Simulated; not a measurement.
# BeInH3 (model cell, started as cubic perovskite with Be in the octahedra), mode at Γ of 598.8i cm⁻¹, pattern of space group no. 99: energy from the parent against largest atomic shift, fitted and tested on a withheld row

System: BeInH3 (model cell, started as cubic perovskite with Be in the octahedra), mode at Γ of 598.8i cm⁻¹, pattern of space group no. 99, 1 In, 1 Be and 3 H in the cell. Cell as run: a = 3.530, b = 3.530, c = 3.530 Å, angles 90.0, 90.0, 90.0°, 5 atoms. From the study “What BeInH3 (model cell, started as cubic perovskite with Be in the octahedra) distorts into”.

Method: DFT LDA, scalar-relativistic, plane waves, PAW; PAW set soft_1. Settings shared by all rows: cutoff 420 eV, Methfessel-Paxton occupations, smearing width 0.2 eV. Each path keeps the symmetry of its pattern, so a lower phase may lie along a pattern not tried. The starting cell was built on a prototype and not taken from a measurement, so the phase need not exist.

Computed values, one withheld:

| largest atomic shift (Å) | energy from the parent (meV/atom) |
| --- | --- |
| 0 | 0.00 |
| 0.04 | -0.42 |
| 0.08 | -1.59 |
| 0.14 | -4.10 |
| 0.22 | -6.11 |
| 0.32 | 2.47 |
| 0.45 | ? |

Choose a law, fit it, and give the withheld energy from the parent (largest atomic shift = 0.45 Å).

**Law.** Measured from the parent, where it is zero, the energy is expanded in even powers of the amplitude, as for a mode whose two signs are alike. In symbols, E = c2 u² + c4 u⁴ + c6 u⁶, with energy from the parent in meV/atom.

**Fit.** Least squares on 5 rows gives c2 = -266.912, c4 = 2964.39 and c6 = -1194.03.

| largest atomic shift (Å) | computed | fit | computed − fit |
| --- | --- | --- | --- |
| 0.04 | -0.42 | -0.419 | -0.001 |
| 0.08 | -1.59 | -1.587 | -0.003 |
| 0.14 | -4.10 | -4.102 | 0.002 |
| 0.22 | -6.11 | -6.110 | 0.000 |
| 0.32 | 2.47 | 2.470 | 0.000 |

The quadratic term is negative, so the parent is unstable along this mode; the fit's minimum lies at u = 0.215 Å, 6.12 meV/atom down.

**Prediction.** At largest atomic shift = 0.45 Å the law predicts 57.594 meV/atom. The computed value is 61.82 meV/atom, 4.226 above the prediction (7.3 % of it). The row lies beyond the fitted rows, so this is an extrapolation. The miss is 2800 times the rms residual of the fit, 0.002.

So the prediction fails: the law follows the fitted rows but not this one.

Measured cost of this study's runs, whether or not they are used above (LDA, BeInH3, cutoff 420 eV), all on 4 threads of Arm Neoverse V1, shared host:

| run | atoms | k-mesh | q-mesh | runs | wall time |
| --- | --- | --- | --- | --- | --- |
| SCF | 5 | 6×6×6 | – | 1 | 0.4 s |
| cell relaxation | 5 | 10×10×10 | – | 1 | 2 s |
| cell relaxation | 5 | 12×12×12 | – | 1 | 3.2 s |
| DFPT phonons | 5 | 12×12×12 | – | 1 | 18 s |
| DFPT phonons | 5 | 12×12×12 | 4×4×4 | 1 | 7.5 min |
| SCF | 10 | 10×8×8 | – | 7 | 3.1 to 3.7 s each |
| cell relaxation | 10 | 10×8×8 | – | 1 | 60 s |
| cell relaxation | 10 | 8×8×8 | – | 1 | 19 s |
| DFPT phonons | 10 | 8×8×8 | – | 1 | 2.1 min |
| SCF | 5 | 12×12×12 | – | 8 | 0.91 to 4.9 s each |

[Hosts, paths, dates, database ids (printed as entryN), source tags and the programs' standing remarks are cut or masked in the printed files.]
